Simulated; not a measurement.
# Gap series from Rh(111) / 4.75 Å vacuum / Rh(111)

Aim: how fast does the conductance fall with the vacuum gap, starting from Rh(111) / 4.75 Å vacuum / Rh(111)?

Calculated with an electronic-structure code; plane-wave DFT, LDA, PAW files; density and current solved under bias between two reservoirs (Landauer), atoms on ideal sites; PAW set soft_1.

## (1) The structure

The cell holds 24 atoms: 24 Rh. Cell: a = 2.689 Å, b = 2.689 Å, c = 67.056 Å, α = 90.0°, β = 90.0°, γ = 120.0°. It derives from Rh. Regions: left lead, 12 atoms (12 Rh); right lead, 12 atoms (12 Rh). Vacuum lies along c.

## (2) Gap of 4.75 Å

The density is solved on a 8×8 mesh with one point along the slab's normal, since vacuum closes the cell; the transmission takes a finer 24×24 mesh, because tunnelling weighs small parts of the zone. The current is taken at 300 K, and the energy step of 0.036 eV resolves that Fermi function; the density is filled with the wider smearing of 0.1 eV, which the coarser mesh needs. The outer part of each lead acts as a reservoir.

Contents of input.yaml:

```yaml
crystal:
  lattice:
    - [2.6891977995, 0.0, 0.0]
    - [-1.3445988998, 2.3289136102, 0.0]
    - [0.0, 0.0, 67.0558577926]
  atoms:
    - { symbol: Rh, position: [0.0, 0.0, 0.1043905817] }
    - { symbol: Rh, position: [0.3333333333, 0.6666666667, 0.1371352349] }
    - { symbol: Rh, position: [0.6666666667, 0.3333333333, 0.1698798881] }
    - { symbol: Rh, position: [0.0, 0.0, 0.2026245413] }
    - { symbol: Rh, position: [0.3333333333, 0.6666666667, 0.2353691945] }
    - { symbol: Rh, position: [0.6666666667, 0.3333333333, 0.2681138477] }
    - { symbol: Rh, position: [0.0, 0.0, 0.3008585009] }
    - { symbol: Rh, position: [0.3333333333, 0.6666666667, 0.3336031541] }
    - { symbol: Rh, position: [0.6666666667, 0.3333333333, 0.3663478073] }
    - { symbol: Rh, position: [0.0, 0.0, 0.3990924605] }
    - { symbol: Rh, position: [0.3333333333, 0.6666666667, 0.4318371137] }
    - { symbol: Rh, position: [0.6666666667, 0.3333333333, 0.4645817669] }
    - { symbol: Rh, position: [0.3333333333, 0.6666666667, 0.5354182331] }
    - { symbol: Rh, position: [0.6666666667, 0.3333333333, 0.5681628863] }
    - { symbol: Rh, position: [0.0, 0.0, 0.6009075395] }
    - { symbol: Rh, position: [0.3333333333, 0.6666666667, 0.6336521927] }
    - { symbol: Rh, position: [0.6666666667, 0.3333333333, 0.6663968459] }
    - { symbol: Rh, position: [0.0, 0.0, 0.6991414991] }
    - { symbol: Rh, position: [0.3333333333, 0.6666666667, 0.7318861523] }
    - { symbol: Rh, position: [0.6666666667, 0.3333333333, 0.7646308055] }
    - { symbol: Rh, position: [0.0, 0.0, 0.7973754587] }
    - { symbol: Rh, position: [0.3333333333, 0.6666666667, 0.8301201119] }
    - { symbol: Rh, position: [0.6666666667, 0.3333333333, 0.8628647651] }
    - { symbol: Rh, position: [0.0, 0.0, 0.8956094183] }
kpoints:
  mp_grid: { grid: [8, 8, 1] }
hamiltonian:
  xc: lda
  pseudopotentials: { kind: paw, paw: { folder: soft_1 }, xc_functional: pbe }
scf:
  occupations: { method: fermi_dirac, width: 0.1 }
  max_iter: 80
output:
  current_voltage:
    leads: [[5, 6], [17, 18]]
    bias: [0.6]
    kmesh: [24, 24]
    de: 0.036
    electrode_ends: [11, 12]
  write_potential: true
  write_density: true
  volumetric_format: npy
  elf: true
```

The run is started by

```sh
$ dft run input.yaml --threads 4 --pin off --max-ram 15360MiB --backend cpu --events-out ev --progress --plain --runs-dir out
```

Numbers of over 12 decimals in the logs are rounded to 6 here.

What it wrote:

```text
Engine: dft, aarch64-unknown-linux-gnu
Pseudopotentials: kind: paw
Pseudopotential: Rh, paw, valence charge 17, recommended cutoff 420 eV (normal), soft_1/Rh.paw
Functional definition: SPW92
  exchange = slater_x
  correlation = pw_c
Crystal: 24 atoms, lattice volume = 419.965 Å³
Basis set: ecut = 420 eV, 8367 PW (Γ)
Bands: 245, of which v1, the nominal top of the filled ones, is band 204 counted from 1 (203 counted from 0)
Symmetry: 12 space group operations
Space group: P-3m1 (ITA 164), of the structure as read, at distance tolerance 7.5e-5 Å
k-points: 10 of 64
Non-local potential: Rh, projectors of the file, l = 0: 3, l = 1: 2, l = 2: 2, l = 3: 1
PAW form: soft (Blöchl's): semilocal exchange-correlation on the pseudo side does not see the compensation charge
PAW frozen core: Rh, regenerated for the run's functional, and the local potential with it (the file was generated under x = pbe(κ = 0.804, μ = 0.219515), c = pbe(β = 0.066725))
PAW one-centre angular grid: Rh, 590 points (default); XC on 64 Gauss nodes
Initial density: superposition of atomic densities (neutral atoms: chi_scale 0, normalization atom)
Initial wavefunctions: pseudopotential atomic-orbital guess
Functional: x = slater, c = lda
SCF iter   1: F=—  HF=-150698.836032 eV  |F-HF|=—  |Δ(HF+E_count)|=         —  Δρ=1.07e-1  dr2=5.36e1  ethr=3.10e-3  ⟨swp⟩=6.1  Hψ=8395  notcnv=0  defer=40
preconditioner: auto → LDOS  [metal: Δε(μ)=0.016 eV  Ē_g=6.138 eV  σ=0.100 eV  W_gap=0.04  n_scr=98 (ndim 8)  ℏωp=26.6 eV  f_vac=0.191  D(μ)=36.24/eV (n_scr^D=450)  β→1.0]
SCF iter   2: F=—  HF=-150704.525893 eV  |F-HF|=—  |Δ(HF+E_count)|=    5.69e0  Δρ=1.29e-1  dr2=6.74e1  ethr=3.10e-3  ⟨swp⟩=3.1  Hψ=6534  notcnv=0  defer=77
SCF iter   3: F=—  HF=-150684.599087 eV  |F-HF|=—  |Δ(HF+E_count)|=    1.99e1  Δρ=1.90e-2  dr2=1.32e0  ethr=3.10e-3  ⟨swp⟩=2.4  Hψ=5196  notcnv=0  defer=117
SCF iter   4: F=—  HF=-150684.204787 eV  |F-HF|=—  |Δ(HF+E_count)|=   3.94e-1  Δρ=3.05e-3  dr2=1.65e-1  ethr=3.23e-4  ⟨swp⟩=3.6  Hψ=5886  notcnv=0  defer=109
SCF iter   5: F=—  HF=-150684.181361 eV  |F-HF|=—  |Δ(HF+E_count)|=   2.34e-2  Δρ=1.06e-3  dr2=8.17e-3  ethr=4.04e-5  ⟨swp⟩=2.2  Hψ=3542  notcnv=0  defer=109
SCF iter   6: F=—  HF=-150684.180366 eV  |F-HF|=—  |Δ(HF+E_count)|=   9.95e-4  Δρ=3.63e-4  dr2=3.06e-3  ethr=2.00e-6  ⟨swp⟩=3.0  Hψ=4322  notcnv=0  defer=109
SCF iter   7: F=—  HF=-150684.180446 eV  |F-HF|=—  |Δ(HF+E_count)|=   8.02e-5  Δρ=1.82e-4  dr2=3.08e-4  ethr=7.49e-7  ⟨swp⟩=2.5  Hψ=3451  notcnv=0  defer=109
SCF iter   8: F=—  HF=-150684.180386 eV  |F-HF|=—  |Δ(HF+E_count)|=   6.08e-5  Δρ=5.13e-5  dr2=4.27e-5  ethr=7.56e-8  ⟨swp⟩=2.4  Hψ=3503  notcnv=0  defer=109
SCF iter   9: F=—  HF=-150684.180833 eV  |F-HF|=—  |Δ(HF+E_count)|=   4.47e-4  Δρ=2.03e-5  dr2=5.62e-6  ethr=1.05e-8  ⟨swp⟩=2.0  Hψ=3610  notcnv=0  defer=109
SCF iter  10: F=—  HF=-150684.180833 eV  |F-HF|=—  |Δ(HF+E_count)|=   2.63e-7  Δρ=8.65e-6  dr2=4.66e-7  ethr=1.38e-9  ⟨swp⟩=2.3  Hψ=4056  notcnv=0  defer=109
SCF iter  11: F=—  HF=-150684.180833 eV  |F-HF|=—  |Δ(HF+E_count)|=   5.08e-8  Δρ=3.09e-6  dr2=2.19e-7  ethr=2.45e-11  ⟨swp⟩=12.4  Hψ=8204  notcnv=0
SCF iter  12: F=-150684.180833 eV  HF=-150684.180833 eV  |F-HF|=3.09e-8  |Δ(HF+E_count)|=   3.46e-9  Δρ=1.15e-6  dr2=3.42e-8  ethr=2.45e-11  ⟨swp⟩=2.0  Hψ=5508  notcnv=0
SCF 1 converged in 12 iterations: F = -150684.180833 eV  dr2 = 3.42e-8
  greatest PAW one-centre occupation: 0.998 electrons in one spin orbital (limit 2), on the Rh atom at site 21 (counted from 0), in its partial waves of l = 0
bias +0 V, iteration  1: dr2 4.46e-2 eV, mean Fermi level 16.1838 eV
bias +0 V, iteration  2: dr2 2.48e-3 eV, mean Fermi level 16.1845 eV
bias +0 V, iteration  3: dr2 6.48e-4 eV, mean Fermi level 16.1830 eV
bias +0 V, iteration  4: dr2 2.83e-5 eV, mean Fermi level 16.1849 eV
bias +0 V, iteration  5: dr2 4.85e-6 eV, mean Fermi level 16.1859 eV
bias +0 V, iteration  6: dr2 5.53e-7 eV, mean Fermi level 16.1860 eV
bias +0 V, iteration  7: dr2 7.16e-8 eV, mean Fermi level 16.1861 eV
bias +0.6 V, iteration  1: dr2 3.21e3 eV, mean Fermi level 16.1689 eV
bias +0.6 V, iteration  2: dr2 6.83e2 eV, mean Fermi level 16.1964 eV
bias +0.6 V, iteration  3: dr2 2.14e1 eV, mean Fermi level 16.1788 eV
bias +0.6 V, iteration  4: dr2 1.26e-1 eV, mean Fermi level 16.1836 eV
bias +0.6 V, iteration  5: dr2 5.57e-3 eV, mean Fermi level 16.1855 eV
bias +0.6 V, iteration  6: dr2 3.65e-4 eV, mean Fermi level 16.1856 eV
bias +0.6 V, iteration  7: dr2 2.42e-4 eV, mean Fermi level 16.1856 eV
bias +0.6 V, iteration  8: dr2 1.25e-5 eV, mean Fermi level 16.1856 eV
bias +0.6 V, iteration  9: dr2 3.39e-6 eV, mean Fermi level 16.1856 eV
bias +0.6 V, iteration 10: dr2 2.94e-6 eV, mean Fermi level 16.1856 eV
bias +0.6 V, iteration 11: dr2 1.03e-7 eV, mean Fermi level 16.1856 eV
bias +0.6 V, iteration 12: dr2 9.66e-9 eV, mean Fermi level 16.1856 eV
transmission: 248 of 2440 steps passed
transmission: 488 of 2440 steps passed
[...]
transmission: 2562 of 2562 steps passed
WARN: The output density's exchange-correlation potential varies sharply where the density is thin. Do not read a vacuum level from v_tot or v_xc, or from such a field of the output density. On a cell that repeats whose density bears no net charge and no dipole along the vacuum's axis use v_es (v_loc + v_h of the components); under efield.dipole_correction with no amplitude use v_es + v_field, which holds any externa [...]
SCF converged after 12 iterations
Free energy (F): -150684.180833 eV
Harris-Foulkes:  -150684.180833 eV  (|F-HF|=3.09e-8)
Internal energy: -150682.902193 eV  (E = F + TS)
E sigma→0 (E₀):  -150683.541513 eV
Entropy (-TS):   -1.278640 eV (-53.277 meV/atom)
Fermi energy:    16.182797 eV
--- Per-component energies (eV) ---
  E_band       = -4530.846015
  E_kinetic    = 12884.492755
  E_local      = -732577.017762  (includes V_loc(G=0)·N_el)
  E_nonlocal   = 7302.102384
  E_hartree    = 360463.550360
  E_xc         = -4808.734277
  E_vxc        = -6058.899917  (∫ρ·V_xc dr)
  E_paw        = -83524.288805  (= ΣΔE_a)
  E_vpaw       = -7008.610449  (= ΣTr[D̂ρ^β])
  E_aug_tail   = 0.000628  (compensation charges beyond the density's cutoff)
  E_ewald      = 289562.052958
  E_core_change = 14.939566  (= ΣΔE_core)
  E_smearing   = -1.278640  (= −TS)
  E_closure    = 0.000000  (closes the sum)
  Σ components = -150684.180833   (vs F -150684.180833, Δ=0.00e0)
--- Band table (eV; the first three rows and the last of 10) ---
  k-point 0: bands = [... 200 lower, 15.1708, 15.1708, 15.2403, 15.2403, 15.2404, 15.2404, 15.3664, 15.4109, ... 37 higher]
  k-point 1: bands = [... 200 lower, 15.0070, 15.0226, 15.0227, 15.1022, 15.1390, 15.2218, 15.2219, 15.2340, ... 37 higher]
  k-point 2: bands = [... 200 lower, 15.2026, 15.2027, 15.2265, 15.2776, 15.3395, 15.3397, 15.4705, 15.4709, ... 37 higher]
  k-point 9: bands = [... 200 lower, 16.3291, 16.3296, 16.3834, 16.3864, 16.5095, 16.5102, 16.5185, 16.5201, ... 37 higher]
--- Current–voltage curve ---
  leads      : [5, 6] from 7.00 to 31.15 and [17, 18] from 35.90 to 60.06 Å, reservoirs outside 22.37 and 44.69
  electrodes : end at 31.15 and 35.90 Å
  density    : 257 bands, filled at a thermal energy of 1.000e-1 eV; current at 300 K
  bias (V)   current (A)   every other point   every other energy   edges, levels   drop (V)   electrons moved   misfit (meV)   iterations
        +0      0.0000e0            0.0000e0             0.0000e0        0.0000e0     +0.000            0.00e0           26.2   7
      +0.6     5.1164e-6           5.4517e-6            5.1191e-6       6.0316e-9     +0.579           8.96e-3           26.9   12
  At 0 V the conductance is 9.0543e-6 S, 1.4457e14 S/m².
```

Run time: 6.6 min. Hardware: 4 threads of Arm Neoverse V1, shared host; peak memory 3.5 GiB.

In the SCF lines HF is the Harris–Foulkes energy and dr2 the Hartree energy of the density residual, in eV; the loop may stop once dr2 is under the threshold and the program's other checks hold. Hψ counts applications of the Hamiltonian.

Numbers from this step:

* free energy: -150684.1808 eV
* energy at zero smearing: -150683.5415 eV
* Fermi energy: 16.18 eV
* conductance at 0 V: 1.45e14 S/m²
* conductance at 0 V per cell: 0.1169 G₀
* current at 0.6 V: 5.12e-6 A
* voltage drop at 0.6 V: 0.5790 V
* cell area: 6.263 Å²
* I/V at the lowest positive bias, per cell: 0.1101 G₀

Cell area 6.263 Å². Current through one cell, I against bias:

```csv
bias (V),"current through one cell, I (μA)"
0.000,0
0.600,5.12
```

Curves for up to five of the biases; the window between the two Fermi levels is ±V/2. The transmission per spin, zone mean by energy, zero at the mean Fermi level; read off at these points:

```csv
energy (eV),0 V,0.6 V
-0.576,-,0.114
-0.504,-,0.130
-0.468,-,0.106
-0.396,-,0.105
-0.360,-,0.111
-0.288,0.126,0.120
-0.252,0.134,0.116
-0.216,0.149,0.120
-0.180,0.134,0.116
-0.144,0.117,0.115
-0.072,0.118,0.113
-0.036,0.111,0.113
0.000,0.118,0.111
0.036,0.116,0.112
0.072,0.125,0.119
0.144,0.119,0.100
0.180,0.120,0.0987
0.252,0.113,0.0954
0.288,0.111,0.0952
0.360,-,0.0975
0.396,-,0.0935
0.468,-,0.0930
0.504,-,0.0887
0.576,-,0.0906
```

The open channels of the leads at 0 V, zone mean by energy, zero at the Fermi level:

```csv
energy (eV),channels left,channels right
-0.288,1.73,1.73
-0.252,1.62,1.62
-0.216,1.73,1.73
-0.180,1.75,1.75
-0.144,1.73,1.73
-0.108,1.73,1.73
-0.072,1.71,1.71
-0.036,1.74,1.74
0.000,1.76,1.76
0.036,1.81,1.81
0.072,1.75,1.75
0.108,1.90,1.90
0.144,1.91,1.91
0.180,1.90,1.90
0.216,1.91,1.91
0.252,1.90,1.90
0.288,1.93,1.93
```

The Hartree potential energy less that at 0 V, planar mean, 0.6 V by z:

```csv
z (Å),"Hartree potential energy less that at 0 V, planar mean, 0.6 V (eV)"
0,1.1e-4
2,0.112
4,0.223
6,0.299
8,0.299
10,0.298
12,0.297
14,0.296
16,0.296
18,0.297
20,0.294
22,0.292
24,0.289
26,0.286
28,0.287
30,0.285
32,0.280
34,-0.108
36,-0.293
38,-0.297
40,-0.292
42,-0.290
44,-0.287
46,-0.286
48,-0.288
50,-0.292
52,-0.295
54,-0.298
56,-0.300
58,-0.301
60,-0.300
62,-0.275
64,-0.171
66,-0.0589
```

ELF in the ca plane at fractional y = 0.000, with atoms of Rh within 0.2 Å of it. It is the smooth field of the valence electrons, not physical close to the nuclei.

Values, 5 rows by 16 columns, each cell a mean:
```
0.23 0.20 0.24 0.27 0.64 0.39 0.25 0.21 0.21 0.24 0.41 0.64 0.20 0.05 0.01 0.00
0.30 0.23 0.32 0.24 0.33 0.26 0.29 0.26 0.26 0.28 0.26 0.34 0.19 0.06 0.01 0.00
0.37 0.25 0.39 0.24 0.25 0.23 0.35 0.29 0.30 0.35 0.23 0.26 0.21 0.06 0.01 0.00
0.26 0.22 0.26 0.24 0.45 0.30 0.25 0.23 0.24 0.25 0.31 0.45 0.18 0.05 0.01 0.00
0.24 0.19 0.25 0.28 0.69 0.41 0.26 0.21 0.21 0.25 0.44 0.69 0.21 0.05 0.01 0.00
```
Columns run along c (16.0 Å, from fractional 0.73 to 0.97 of the cell), rows up along a (2.7 Å). Atoms in or near the plane, at fractional coordinates: Rh at (0.80, 0.00), Rh at (0.90, 0.00).

Electrostatic potential energy in the ca plane at fractional y = 0.000, with atoms of Rh within 0.2 Å of it. With pseudopotentials it is smooth inside the atoms' cores, unlike the true potential.

Ten even steps from '0' (-54 eV) to '9' (22 eV), each cell a mean:
```
99999999996100279999999999997200279999999999
88999888998422589888999988898522589999999999
66899766899867899866899866899877899999999999
45788645799999998755788755799999999999999999
56898756899888999755798755799888899999999999
77899877898644689877899877898644689999999999
99999999997200379999999999997300379999999999
99999999996000269999999999996100169999999999
```
Columns run along c (16.0 Å, from fractional 0.73 to 0.97 of the cell; values clipped at the 3rd and 97th percentile), rows up along a (2.7 Å). Atoms in or near the plane, at fractional coordinates: Rh at (0.80, 0.00), Rh at (0.90, 0.00).

Valence density in the ca plane at fractional y = 0.000, with atoms of Rh within 0.2 Å of it. It is the smooth field of the valence electrons, not physical close to the nuclei.

Ten steps, logarithmic in the rise over the least value, from '0' (0 e/Å³) to '9' (13 e/Å³), each cell a mean:
```
22211222224899742222211222224799841000000000
33222333223677532333222233223677631000000000
44322344322344322344322344322344321000000000
55433455422232223455433455422222210000000000
55323455322333222455423455422333211000000000
43322343323566432343322344323566521000000000
22222222224798742222222222224788741000000000
22211222225899842222211222225899842000000000
```
Columns run along c (16.0 Å, from fractional 0.73 to 0.97 of the cell), rows up along a (2.7 Å). Atoms in or near the plane, at fractional coordinates: Rh at (0.80, 0.00), Rh at (0.90, 0.00).

I/V at 0.6 V is 0.1101 G0 per cell.

By hand: at 0.6 V the transmission averages 0.110 per spin between −V/2 and V/2, so I ≈ G0 T V = 7.748×10⁻⁵ S × 0.110 × 0.6 V = 5.1e-6 A, against 5.1e-6 A from the program's sum.

## (3) The sweep at 6.5 Å, gap 6.5 A, plane to plane

The electrodes are moved to 6.5 Å; the physical settings stay.

The cell differs from the one that the last finished run ended in (c 67.056 → 68.806 Å).

Contents of input.yaml:

```yaml
crystal:
  lattice:
    - [2.6891977995, 0.0, 0.0]
    - [-1.3445988998, 2.3289136102, 0.0]
    - [0.0, 0.0, 68.8058577926]
  atoms:
    - { symbol: Rh, position: [0.0, 0.0, 0.101735524] }
    - { symbol: Rh, position: [0.3333333333, 0.6666666667, 0.1336473536] }
    - { symbol: Rh, position: [0.6666666667, 0.3333333333, 0.1655591832] }
    - { symbol: Rh, position: [0.0, 0.0, 0.1974710128] }
    - { symbol: Rh, position: [0.3333333333, 0.6666666667, 0.2293828424] }
    - { symbol: Rh, position: [0.6666666667, 0.3333333333, 0.261294672] }
    - { symbol: Rh, position: [0.0, 0.0, 0.2932065016] }
    - { symbol: Rh, position: [0.3333333333, 0.6666666667, 0.3251183312] }
    - { symbol: Rh, position: [0.6666666667, 0.3333333333, 0.3570301608] }
    - { symbol: Rh, position: [0.0, 0.0, 0.3889419904] }
    - { symbol: Rh, position: [0.3333333333, 0.6666666667, 0.42085382] }
    - { symbol: Rh, position: [0.6666666667, 0.3333333333, 0.4527656495] }
    - { symbol: Rh, position: [0.3333333333, 0.6666666667, 0.5472343505] }
    - { symbol: Rh, position: [0.6666666667, 0.3333333333, 0.57914618] }
    - { symbol: Rh, position: [0.0, 0.0, 0.6110580096] }
    - { symbol: Rh, position: [0.3333333333, 0.6666666667, 0.6429698392] }
    - { symbol: Rh, position: [0.6666666667, 0.3333333333, 0.6748816688] }
    - { symbol: Rh, position: [0.0, 0.0, 0.7067934984] }
    - { symbol: Rh, position: [0.3333333333, 0.6666666667, 0.738705328] }
    - { symbol: Rh, position: [0.6666666667, 0.3333333333, 0.7706171576] }
    - { symbol: Rh, position: [0.0, 0.0, 0.8025289872] }
    - { symbol: Rh, position: [0.3333333333, 0.6666666667, 0.8344408168] }
    - { symbol: Rh, position: [0.6666666667, 0.3333333333, 0.8663526464] }
    - { symbol: Rh, position: [0.0, 0.0, 0.898264476] }
kpoints:
  mp_grid: { grid: [8, 8, 1] }
hamiltonian:
  xc: lda
  pseudopotentials: { kind: paw, paw: { folder: soft_1 }, xc_functional: pbe }
scf:
  occupations: { method: fermi_dirac, width: 0.1 }
  max_iter: 80
output:
  current_voltage:
    leads: [[5, 6], [17, 18]]
    bias: [0.6]
    kmesh: [24, 24]
    de: 0.036
    electrode_ends: [11, 12]
  write_potential: true
  write_density: true
  volumetric_format: npy
```

What it wrote:

```text
[...]
Crystal: 24 atoms, lattice volume = 430.925 Å³
Basis set: ecut = 420 eV, 8563 PW (Γ)
Bands: 245, of which v1, the nominal top of the filled ones, is band 204 counted from 1 (203 counted from 0)
Symmetry: 12 space group operations
[...]
k-points: 10 of 64
[...]
k-point 9: bands = [... 200 lower, 15.7821, 15.7821, 15.8374, 15.8376, 15.9625, 15.9626, 15.9722, 15.9723, ... 37 higher]
--- Current–voltage curve ---
[...]
electrodes : end at 31.15 and 37.65 Å
  density    : 257 bands, filled at a thermal energy of 1.000e-1 eV; current at 300 K
[...]
+0.6     1.8752e-7           1.7467e-7            1.8636e-7      2.4343e-10     +0.598           6.07e-3           27.2   10
  At 0 V the conductance is 7.2820e-7 S, 1.1627e13 S/m².
[key lines of the parts left out:]
SCF converged after 12 iterations
Free energy (F): -150684.119703 eV
Fermi energy:    15.635563 eV
```

It took 6.4 min on 4 threads; peak memory 3.3 GiB.

Numbers from this step:

```yaml
free_energy: -150684.1197 eV
energy_at_zero_smearing: -150683.4806 eV
fermi_energy: 15.64 eV
conductance_at_0_v: 1.16e13 S/m²
conductance_at_0_v_per_cell: 0.009398 G₀
current_at_0p6_v: 1.88e-7 A
voltage_drop_at_0p6_v: 0.5985 V
i_v_at_the_lowest_positive_bias_per_cell: 0.004034 G₀
```

Cell area 6.263 Å². The current through one cell, I by bias:

```csv
bias (V),"current through one cell, I (nA)"
0.000,0
0.600,188
```

I/V at 0.6 V is 0.004034 G0 per cell, against 0.1101 at 4.75 Å. The conductance at 0 V is 2.3 times that: the 0 V transmission averaged over ±0.3 eV is 0.0052; the step from there to 0.0040 is the change of the transmission under bias.

(Continued in part 2 of 2.)

[Logs are printed without paths, hosts, clocks, repeated set-up lines and the standing remarks that a program may print on its own settings, such as how far it seeks lower states.]

[Hosts, paths, dates, database ids (printed as entryN), source tags and the programs' standing remarks are cut or masked in the printed files.]
